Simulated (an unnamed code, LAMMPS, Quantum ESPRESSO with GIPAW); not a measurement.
# 31P and 7Li NMR of a model of thiophosphate glass

Wanted: shifts and quadrupolar couplings for each kind of site, and the spectra that follow. The system is a thiophosphate glass of 29 atoms, P4Li10S15.

**1. A classical quench**

A glass has no crystal structure to start from, so one is made by melting and cooling.

2 P2O5 and 5 Li2O are placed at random in a cube, melted at 3000 K and cooled at 20 K/ps under a pair potential with partial charges, then annealed from 600 K and put through a short minimisation. The parameters are a working set for making starting structures, not a validated force field for this composition.

Input file glass.data:

```
glass

29 atoms
3 atom types

0 6.6644 xlo xhi
0 6.6644 ylo yhi
0 6.6644 zlo zhi

Masses

1 30.974 # P
2 6.940 # Li
3 15.999 # O

Atoms # charge

1 1 3.0000 3.1310 0.0862 3.1985
2 1 3.0000 6.4598 0.6737 1.9869
3 1 3.0000 1.0652 5.2681 1.5036
4 1 3.0000 3.8850 4.2843 3.6792
5 2 0.6000 3.5523 2.1157 6.0444
6 2 0.6000 5.2670 1.5631 5.0016
7 2 0.6000 5.2600 5.0035 1.1972
8 2 0.6000 6.2308 0.2007 0.0162
9 2 0.6000 5.9451 3.6641 6.1213
10 2 0.6000 0.5315 2.3540 1.1988
11 2 0.6000 5.0844 2.5832 3.2472
12 2 0.6000 1.4315 3.6691 5.4219
13 2 0.6000 3.4876 6.5140 5.5928
14 2 0.6000 2.9873 0.4448 0.6715
15 3 -1.2000 2.9986 5.1475 0.9811
16 3 -1.2000 6.4002 4.0136 2.9685
17 3 -1.2000 4.6771 2.9150 1.5478
18 3 -1.2000 5.3508 5.8843 3.8646
19 3 -1.2000 1.0960 6.4742 3.4437
20 3 -1.2000 0.5911 5.7983 5.6940
21 3 -1.2000 3.5296 4.0889 5.8799
22 3 -1.2000 1.8973 3.5156 0.5914
23 3 -1.2000 2.3550 5.1745 3.8166
24 3 -1.2000 1.9335 1.7606 2.1692
25 3 -1.2000 2.7461 3.0574 4.3997
26 3 -1.2000 0.4872 1.7114 3.3555
27 3 -1.2000 0.2119 1.7126 5.9158
28 3 -1.2000 1.9964 0.8277 5.8175
29 3 -1.2000 4.4281 6.5396 1.5451
```

Input file in.glass:

```
units metal
atom_style charge
boundary p p p
read_data glass.data
pair_style hybrid/overlay coul/dsf 0.25 8.0 pedone 5.5
pair_coeff * * coul/dsf
pair_coeff 1 1 pedone 0 1 1 20 # P-P
pair_coeff 1 2 pedone 0 1 1 20 # P-Li
pair_coeff 1 3 pedone 0.831326 2.585833 1.80079 1 # P-O
pair_coeff 2 2 pedone 0 1 1 20 # Li-Li
pair_coeff 2 3 pedone 0.001114 3.429506 2.68136 1 # Li-O
pair_coeff 3 3 pedone 0.042395 1.379316 3.618701 22 # O-O
neigh_modify every 1 delay 0 check yes one 4000
minimize 1e-6 1e-6 300 3000
reset_timestep 0
timestep 0.001
velocity all create 3000 6176 mom yes rot yes
thermo_style custom step temp pe press vol density
thermo 5000
fix 1 all nvt temp 3000 3000 0.1
run 20000
unfix 1
timestep 0.002
thermo 5625
dump 1 all custom 13500 quench.dump id type xs ys zs
dump_modify 1 sort id
fix 2 all nvt temp 3000 300 0.1
run 67500
unfix 2
undump 1
thermo 2500
fix 3 all npt temp 600 300 0.1 iso 1.0 1.0 1.0
run 15000
unfix 3
fix 4 all box/relax iso 0.0
minimize 1e-10 1e-8 2000 20000
write_dump all custom final.dump id type xs ys zs modify sort id
```

Launch:

```
$ lmp -in in.glass -log none -nocite
```

Numbers of over 12 decimals in the logs are rounded to 6 here.

Output:

```text
LAMMPS
  orthogonal box = (0 0 0) to (6.6644 6.6644 6.6644)
  29 atoms
   Step          Temp          E_pair         E_mol          TotEng         Press
         0   0             -223.9763       0             -223.9763       122247.64
       109   0             -380.59616      0             -380.59616      116228.79
Minimization stats:
  Stopping criterion = linesearch alpha is zero
  Energy initial, next-to-last, final =
     -223.976296381188   -380.59615621385   -380.59615621385
   Step          Temp          PotEng         Press          Volume        Density
         0   3000          -380.59616      155410.18      295.99418      2.4307234
      5000   2928.3035     -373.67735      42006.992      295.99418      2.4307234
     10000   3062.3796     -371.88994      162165.86      295.99418      2.4307234
     15000   3059.0729     -373.24369      70038.284      295.99418      2.4307234
     20000   2623.9098     -370.57986      118397.08      295.99418      2.4307234
   Step          Temp          PotEng         Press          Volume        Density
     20000   2623.9098     -370.57986      118397.08      295.99418      2.4307234
     22500   2650.7912     -374.82389      197426.24      295.99418      2.4307234
     28125   2302.7804     -373.5506       295141.49      295.99418      2.4307234
     33750   1994.4528     -373.71361      107818.26      295.99418      2.4307234
     39375   2194.5126     -375.59973      182635.08      295.99418      2.4307234
     45000   1577.4972     -375.66775      114058.73      295.99418      2.4307234
     50625   1695.0892     -377.79429      127814.02      295.99418      2.4307234
     56250   1674.1553     -379.05088      132893.46      295.99418      2.4307234
     61875   1276.0965     -379.07386      95991.174      295.99418      2.4307234
     67500   1254.5801     -379.95303      104191.1       295.99418      2.4307234
     73125   892.97639     -381.39486      86761.21       295.99418      2.4307234
     78750   667.00454     -382.24615      115513.44      295.99418      2.4307234
     84375   410.78197     -383.31397      22793.841      295.99418      2.4307234
     87500   303.63219     -383.82912      77152.624      295.99418      2.4307234
   Step          Temp          PotEng         Press          Volume        Density
     87500   303.63219     -383.82912      77152.624      295.99418      2.4307234
     90000   529.39838     -383.61798      2175.5751      366.12152      1.9651398
     92500   328.25694     -383.62849     -17988.302      389.57297      1.8468426
     95000   341.01652     -384.47447     -17962.706      379.76062      1.8945618
     97500   480.41672     -384.25845     -15038.22       382.5498       1.8807485
    100000   286.79078     -384.49292     -2374.6819      378.91434      1.8987932
    102500   282.18921     -385.18464      164.61168      361.50423      1.9902394
WARNING: Energy due to 1 extra global DOFs will be included in minimizer energies
   Step          Temp          PotEng         Press          Volume        Density
    102500   282.18921     -385.18464      164.61168      361.50423      1.9902394
    102528   282.18921     -385.50097      3420.5528      361.86632      1.9882479
Minimization stats:
  Stopping criterion = linesearch alpha is zero
  Energy initial, next-to-last, final =
     -385.184640811859  -385.500968559201  -385.500968559201
```

After the quench: O replaced by S; the volume is scaled by 1.85.

**2. Relaxation by DFT**

NMR parameters follow bond lengths and angles closely, so the start is relaxed by DFT first. Cell and atoms are free. D3 dispersion is added for the weak contacts.

This step: DFT, PBE-D3(BJ), plane waves, PAW, scalar-relativistic, relaxation; PAW set soft_1 (unnamed code).

Input file input.yaml:

```yaml
crystal:
  lattice:
    - [8.7479568325, 0.0, 0.0]
    - [0.0, 8.7479568325, 0.0]
    - [0.0, 0.0, 8.7479568325]
  atoms:
    - { symbol: P, position: [0.198269, 0.537737, 0.643588] }
    - { symbol: P, position: [0.721649, 0.578282, 0.976207] }
    - { symbol: P, position: [0.580381, 0.016568, 0.510717] }
    - { symbol: P, position: [0.167594, 0.014941, 0.367808] }
    - { symbol: Li, position: [0.452372, 0.257273, 0.836628] }
    - { symbol: Li, position: [0.880708, 0.684177, 0.336063] }
    - { symbol: Li, position: [0.431369, 0.849357, 0.886394] }
    - { symbol: Li, position: [0.888381, 0.344998, 0.360966] }
    - { symbol: Li, position: [0.091045, 0.336977, 0.031616] }
    - { symbol: Li, position: [0.924884, 0.819107, 0.643223] }
    - { symbol: Li, position: [0.069546, 0.795434, 0.989869] }
    - { symbol: Li, position: [0.641875, 0.466425, 0.568407] }
    - { symbol: Li, position: [0.355759, 0.636252, 0.253261] }
    - { symbol: Li, position: [0.927056, 0.224899, 0.696813] }
    - { symbol: S, position: [0.12438, 0.826627, 0.275673] }
    - { symbol: S, position: [0.055037, 0.045185, 0.54412] }
    - { symbol: S, position: [0.136679, 0.171909, 0.230425] }
    - { symbol: S, position: [0.675526, 0.425529, 0.835478] }
    - { symbol: S, position: [0.224802, 0.719895, 0.75281] }
    - { symbol: S, position: [0.694681, 0.842139, 0.471391] }
    - { symbol: S, position: [0.683185, 0.191175, 0.447022] }
    - { symbol: S, position: [0.381124, 0.006183, 0.417255] }
    - { symbol: S, position: [0.361545, 0.51838, 0.508112] }
    - { symbol: S, position: [0.538796, 0.036926, 0.717565] }
    - { symbol: S, position: [0.82763, 0.737626, 0.883324] }
    - { symbol: S, position: [0.195017, 0.371272, 0.778398] }
    - { symbol: S, position: [0.540824, 0.655465, 0.058073] }
    - { symbol: S, position: [0.004846, 0.534695, 0.551094] }
    - { symbol: S, position: [0.848859, 0.495107, 0.12647] }
  symmetry: { detect: false }
kpoints:
  mp_grid: { grid: [2, 2, 2] }
scf:
  occupations: { method: fermi_dirac, width: 0.05 }
hamiltonian:
  xc: pbe
  dispersion: d3bj
  pseudopotentials: { kind: paw, paw: { folder: soft_1 } }
output:
  forces: true
  stress: true
relax:
  f_tol: 0.04
  max_steps: 150
  escape_saddle: false
  cell: { stress_tol: 0.4, fix: [] }
```

Launch:

```
$ dft run input.yaml --threads 8 --pin off --max-ram 14336MiB --backend cpu --events-out ev --progress --plain --runs-dir out
```

Output:

```text
Engine: dft, aarch64-unknown-linux-gnu
Pseudopotentials: kind: paw
Pseudopotential: P, paw, valence charge 5, recommended cutoff 420 eV (normal), soft_1/P.paw
Pseudopotential: Li, paw, valence charge 3, recommended cutoff 420 eV (normal), soft_1/Li.paw
Pseudopotential: S, paw, valence charge 6, recommended cutoff 420 eV (normal), soft_1/S.paw
Functional definition: PBE
  parameter kappa = 0.804
  parameter beta = 0.066725
  exchange = pbe_x(kappa = kappa, mu = beta*pi^2/3)
  correlation = pbe_c(beta = beta)
Crystal: 29 atoms, lattice volume = 669.453 Å³
Basis set: ecut = 420 eV, 13133 PW (Γ), exchange–correlation on 120×120×120 points (8 copies of the dense FFT grid, shifted against one another)
Bands: 99, of which v1, the nominal top of the filled ones, is band 70 counted from 1 (69 counted from 0)
Symmetry: 1 space group operations
k-points: 8
Non-local potential: P, projectors of the file, l = 0: 2, l = 1: 2, l = 2: 1
Non-local potential: Li, projectors of the file, l = 0: 3, l = 1: 2, l = 2: 1
Non-local potential: S, projectors of the file, l = 0: 2, l = 1: 2, l = 2: 1
PAW form: soft (Blöchl's): semilocal exchange-correlation on the pseudo side does not see the compensation charge
PAW one-centre angular grid: P, 110 points (default); XC on 64 Gauss nodes
PAW one-centre angular grid: Li, 110 points (default); XC on 96 Gauss nodes
PAW one-centre angular grid: S, 110 points (default); XC on 64 Gauss nodes
Initial density: superposition of atomic densities (chi_scale 0.1, normalization cell, long waves kept (reshape's long-wave potential 0.24 eV rms))
Initial wavefunctions: pseudopotential atomic-orbital guess
Functional: x = pbe(κ = 0.804, μ = 0.219515), c = pbe(β = 0.066725)
SCF iter   1: F=—  HF=-18622.520714 eV  |F-HF|=—  |Δ(HF+E_count)|=         —  Δρ=4.06e-2  dr2=1.52e1  ethr=3.10e-3  ⟨swp⟩=10.0  Hψ=5030  notcnv=0  defer=97
preconditioner: auto → Resta (q_TF=auto, 2.102 Å⁻¹)  ε∞=3.3  [insulator: Δε(μ)=1.613 eV  Ē_g=9.927 eV  σ=0.050 eV  W_gap=1.00  n_scr=92 (ndim 8)  ℏωp=15.2 eV  f_vac=0.048  D(μ)=0.00/eV (n_scr^D=0)  ε∞_Penn≈3.3]
SCF iter   2: F=—  HF=-18618.878056 eV  |F-HF|=—  |Δ(HF+E_count)|=    3.64e0  Δρ=2.02e-2  dr2=2.89e0  ethr=3.10e-3  ⟨swp⟩=4.0  Hψ=1515  notcnv=0  defer=178
SCF iter   3: F=—  HF=-18618.295496 eV  |F-HF|=—  |Δ(HF+E_count)|=   5.83e-1  Δρ=5.39e-3  dr2=3.68e-1  ethr=2.07e-3  ⟨swp⟩=3.2  Hψ=1150  notcnv=0  defer=178
SCF iter   4: F=—  HF=-18618.311425 eV  |F-HF|=—  |Δ(HF+E_count)|=   1.59e-2  Δρ=1.41e-3  dr2=3.87e-2  ethr=2.63e-4  ⟨swp⟩=4.4  Hψ=1215  notcnv=0  defer=181
SCF iter   5: F=—  HF=-18618.340286 eV  |F-HF|=—  |Δ(HF+E_count)|=   2.89e-2  Δρ=5.48e-4  dr2=4.07e-3  ethr=2.77e-5  ⟨swp⟩=2.0  Hψ=1144  notcnv=0  defer=186
SCF iter   6: F=—  HF=-18618.347630 eV  |F-HF|=—  |Δ(HF+E_count)|=   7.34e-3  Δρ=1.41e-4  dr2=3.41e-4  ethr=2.90e-6  ⟨swp⟩=2.0  Hψ=1009  notcnv=0  defer=186
SCF iter   7: F=—  HF=-18618.348151 eV  |F-HF|=—  |Δ(HF+E_count)|=   5.21e-4  Δρ=6.45e-5  dr2=8.19e-5  ethr=2.43e-7  ⟨swp⟩=4.0  Hψ=1583  notcnv=0  defer=186
SCF iter   8: F=—  HF=-18618.347889 eV  |F-HF|=—  |Δ(HF+E_count)|=   2.62e-4  Δρ=1.71e-5  dr2=4.24e-6  ethr=5.85e-8  ⟨swp⟩=2.0  Hψ=1142  notcnv=0  defer=186
SCF iter   9: F=—  HF=-18618.347895 eV  |F-HF|=—  |Δ(HF+E_count)|=   5.93e-6  Δρ=6.18e-6  dr2=5.21e-7  ethr=3.03e-9  ⟨swp⟩=3.0  Hψ=1078  notcnv=0  defer=186
SCF iter  10: F=-18618.347895 eV  HF=-18618.347895 eV  |F-HF|=2.93e-8  |Δ(HF+E_count)|=   4.88e-7  Δρ=2.05e-6  dr2=6.12e-8  ethr=7.14e-11  ⟨swp⟩=6.0  Hψ=3139  notcnv=0
SCF 1 converged in 10 iterations: F = -18618.347895 eV  dr2 = 6.12e-8
[... from here on, the SCF cycles and remarks between the steps are left out, and one step in 2 is shown ...]
[...]
SCF converged after 4 iterations
Free energy (F): -18631.585449 eV
Harris-Foulkes:  -18631.585449 eV  (|F-HF|=3.38e-10)
Internal energy: -18631.585449 eV  (E = F + TS)
E sigma→0 (E₀):  -18631.585449 eV
Fermi energy:    4.498076 eV
--- Per-component energies (eV) ---
  E_band       = -1089.800425
  E_kinetic    = 2052.749196
  E_local      = -4592.933247  (includes V_loc(G=0)·N_el)
  E_nonlocal   = 445.461821
  E_hartree    = 1485.397893
  E_xc         = -1726.476696
  E_vxc        = -1615.041136  (∫ρ·V_xc dr)
  E_paw        = -11600.838424  (= ΣΔE_a)
  E_vpaw       = -350.836286  (= ΣTr[D̂ρ^β])
  E_aug_tail   = 0.002575  (compensation charges beyond the density's cutoff)
  E_ewald      = -4687.620202
  E_disp       = -7.328367  (pairwise vdW)
  E_smearing   = -0.000000  (= −TS)
  E_closure    = 0.000000  (closes the sum)
  Σ components = -18631.585449   (vs F -18631.585449, Δ=0.00e0)
--- Forces (eV/Å), atoms counted from 1 ---
  atom   1  P     -0.00679288    -0.00196867    -0.00375159
  atom   2  P      0.00451367    -0.00582430     0.00664378
  atom   3  P      0.01140541     0.00076434     0.02254016
  atom   4  P     -0.00025730     0.01011032     0.00463521
  atom   5  Li    -0.00038060     0.00000782     0.00096804
  atom   6  Li     0.00141976     0.00153661     0.00077238
  atom   7  Li    -0.00213630    -0.00251637    -0.00089385
  atom   8  Li    -0.00480345     0.00119467    -0.00289911
  atom   9  Li    -0.00045887    -0.00022004    -0.00173466
  atom  10  Li    -0.00135068    -0.00253078    -0.00233619
  atom  11  Li    -0.00033917    -0.00358435     0.00293932
  atom  12  Li     0.00061044    -0.00198967    -0.00285308
  atom  13  Li     0.00040622     0.00404645     0.00009007
  atom  14  Li    -0.00145824    -0.00277091    -0.00291735
[...]
atom  25  S     -0.00310500     0.00287490    -0.00176527
  atom  26  S      0.00419505     0.00109630     0.00164361
  atom  27  S      0.00172475     0.00223550    -0.00110458
  atom  28  S      0.00057753     0.00356154     0.00402469
  atom  29  S      0.00116876     0.00671453    -0.00067327
  max |Σ_I F_I| component: 1.32e-5 eV/Å
--- Stress (GPa, compression-positive) ---
       -0.011822      -0.002772      -0.005958
       -0.002773       0.001949       0.004838
       -0.005961       0.004840       0.000980
  P = ⅓ Tr σ = -0.0030 GPa (-0.030 kbar)
--- Relaxed structure (37 steps of the walk, 36 accepted, 1 SCFs on fresh bases) ---
  F+E_penalty+E_count = -18631.58544946 eV   max|allowed force component| = 2.395e-2 eV/Å   (the final SCF, on the basis selected at the relaxed cell)
  cell:  # Å, volume = 570.0925 Å³
    - [8.103195, -0.216368, 0.467735]
    - [-0.216368, 8.923760, -0.051986]
    - [0.467735, -0.051986, 7.916182]
  atoms:
    - { symbol: P, position: [0.198306, 0.528287, 0.641286] }
    - { symbol: P, position: [0.699190, 0.571809, 1.009739] }
    - { symbol: P, position: [0.587073, 0.037403, 0.494534] }
    - { symbol: P, position: [0.191044, 0.024095, 0.312436] }
    - { symbol: Li, position: [0.377410, 0.362631, 1.028343] }
    - { symbol: Li, position: [0.846093, 0.817016, 0.193864] }
    - { symbol: Li, position: [0.532557, 0.799491, 0.794039] }
    - { symbol: Li, position: [1.137552, 0.320652, 0.382374] }
    - { symbol: Li, position: [-0.163167, 0.277777, 0.142517] }
    - { symbol: Li, position: [0.983872, 0.796218, 0.565976] }
    - { symbol: Li, position: [0.087601, 0.655538, 0.974310] }
    - { symbol: Li, position: [0.541036, 0.326972, 0.646372] }
    - { symbol: Li, position: [0.412992, 0.710901, 0.367831] }
    - { symbol: Li, position: [0.914290, 0.290682, 0.695438] }
    - { symbol: S, position: [0.131045, 0.804555, 0.260834] }
    - { symbol: S, position: [0.106750, 0.075931, 0.552118] }
    - { symbol: S, position: [0.132970, 0.166952, 0.128288] }
    - { symbol: S, position: [0.675433, 0.357198, 0.900325] }
    - { symbol: S, position: [0.251945, 0.747814, 0.696849] }
    - { symbol: S, position: [0.675495, 0.826809, 0.462548] }
    - { symbol: S, position: [0.750719, 0.214344, 0.441269] }
    - { symbol: S, position: [0.454253, 0.071543, 0.273064] }
    - { symbol: S, position: [0.383984, 0.451196, 0.468264] }
    - { symbol: S, position: [0.465374, 0.064408, 0.726662] }
    - { symbol: S, position: [0.822439, 0.752419, 0.881581] }
    - { symbol: S, position: [0.153189, 0.398995, 0.855351] }
    - { symbol: S, position: [0.460384, 0.635598, 0.065059] }
    - { symbol: S, position: [-0.018153, 0.511386, 0.529191] }
    - { symbol: S, position: [0.832145, 0.541918, 0.208308] }
```

Wall time 2.2 min (8 threads of Arm Neoverse V2, shared host); peak memory 2.5 GiB.

Relaxation path (22 of 38):

```csv
step,energy less that of the first step (eV),largest force component (eV/Å),pressure (GPa),volume (Å³)
1,0.0000,6.3180,10.95,669.45
3,-9.1119,1.1082,0.15,678.17
5,-10.4887,0.3928,-0.56,661.09
6,-10.8972,0.3155,-0.23,651.24
8,-11.5213,0.3100,-0.24,634.50
10,-11.9340,0.1831,-0.21,616.46
12,-12.1293,0.1008,-0.04,601.62
13,-12.1840,0.0803,-0.02,596.22
15,-12.2407,0.0909,-0.01,590.14
17,-12.2802,0.4192,0.11,588.53
19,-12.3749,0.2121,-0.22,589.41
20,-12.4551,0.2656,-0.29,588.11
22,-12.6889,0.2482,-0.14,582.62
24,-12.9582,0.2402,0.02,573.76
26,-13.1318,0.2109,0.01,566.72
27,-13.1662,0.1503,-0.04,567.79
29,-13.1975,0.0826,-0.01,569.28
31,-13.2178,0.1961,0.02,570.18
33,-13.2360,0.0904,-0.02,570.39
34,-13.1352,1.7376,0.07,569.63
36,-13.2407,0.0427,-0.01,570.20
38*,-13.2376,0.0239,0.00,570.09
```

Relaxation steps marked * repeat the geometry before them on a plane-wave basis chosen anew for their cell, so energy and pressure can jump there. Other such steps can lie between the rows shown. Relaxation step 34 was tried and not accepted.

```csv
cell as run,before,after,change
a (Å),8.748,8.120,-7.2 %
b (Å),8.748,8.927,+2.0 %
c (Å),8.748,7.930,-9.3 %
α (°),90.00,90.79,+0.9 %
β (°),90.00,83.31,-7.4 %
γ (°),90.00,92.93,+3.3 %
volume (Å³/atom),23.08,19.66,-14.8 %
```

The atoms that moved most (Å, as changes of fractional coordinates times the final cell):

```csv
atom,dx,dy,dz,length
Li9,-1.995,-0.479,0.762,2.189
Li8,2.034,-0.272,0.287,2.073
Li5,-0.541,0.946,1.477,1.836
Li6,-0.376,1.200,-1.149,1.703
Li12,-0.750,-1.227,0.577,1.550
S22,0.511,0.575,-1.111,1.351
Li11,0.169,-1.251,-0.107,1.267
Li13,0.501,0.648,0.930,1.239
```

The relaxed structure:

```cif
data_structure
_symmetry_space_group_name_H-M 'P 1'
_symmetry_Int_Tables_number 1
_cell_length_a 8.1196
_cell_length_b 8.9265
_cell_length_c 7.9302
_cell_angle_alpha 90.791
_cell_angle_beta 83.307
_cell_angle_gamma 92.933
_cell_volume 570.09
loop_
_atom_site_label
_atom_site_type_symbol
_atom_site_fract_x
_atom_site_fract_y
_atom_site_fract_z
_atom_site_occupancy
P1 P 0.19831 0.52829 0.64129 1
P2 P 0.69919 0.57181 0.00974 1
P3 P 0.58707 0.03740 0.49453 1
P4 P 0.19104 0.02410 0.31244 1
Li5 Li 0.37741 0.36263 0.02834 1
Li6 Li 0.84609 0.81702 0.19386 1
Li7 Li 0.53256 0.79949 0.79404 1
Li8 Li 0.13755 0.32065 0.38237 1
Li9 Li 0.83683 0.27778 0.14252 1
Li10 Li 0.98387 0.79622 0.56598 1
Li11 Li 0.08760 0.65554 0.97431 1
Li12 Li 0.54104 0.32697 0.64637 1
Li13 Li 0.41299 0.71090 0.36783 1
Li14 Li 0.91429 0.29068 0.69544 1
S15 S 0.13104 0.80455 0.26083 1
S16 S 0.10675 0.07593 0.55212 1
S17 S 0.13297 0.16695 0.12829 1
S18 S 0.67543 0.35720 0.90033 1
S19 S 0.25194 0.74781 0.69685 1
S20 S 0.67550 0.82681 0.46255 1
S21 S 0.75072 0.21434 0.44127 1
S22 S 0.45425 0.07154 0.27306 1
S23 S 0.38398 0.45120 0.46826 1
S24 S 0.46537 0.06441 0.72666 1
S25 S 0.82244 0.75242 0.88158 1
S26 S 0.15319 0.39899 0.85535 1
S27 S 0.46038 0.63560 0.06506 1
S28 S 0.98185 0.51139 0.52919 1
S29 S 0.83215 0.54192 0.20831 1
```

[end of part 1 of 3]

[Banner, clock, file and message-heading lines were taken out of the pw.x and gipaw.x logs.]

[Logs are printed without paths, hosts, clocks, repeated set-up lines and the standing remarks that a program may print on its own settings, such as how far it seeks lower states.]

[Hosts, paths, dates, database ids (printed as entryN), source tags and the programs' standing remarks are cut or masked in the printed files.]

[Where a shifted k mesh is named, it is that of the shielding runs; field gradients and relaxations by the unnamed code can have run on the unshifted mesh.]

[This study's Quantum ESPRESSO runs used a patched development version (8.0dev).]
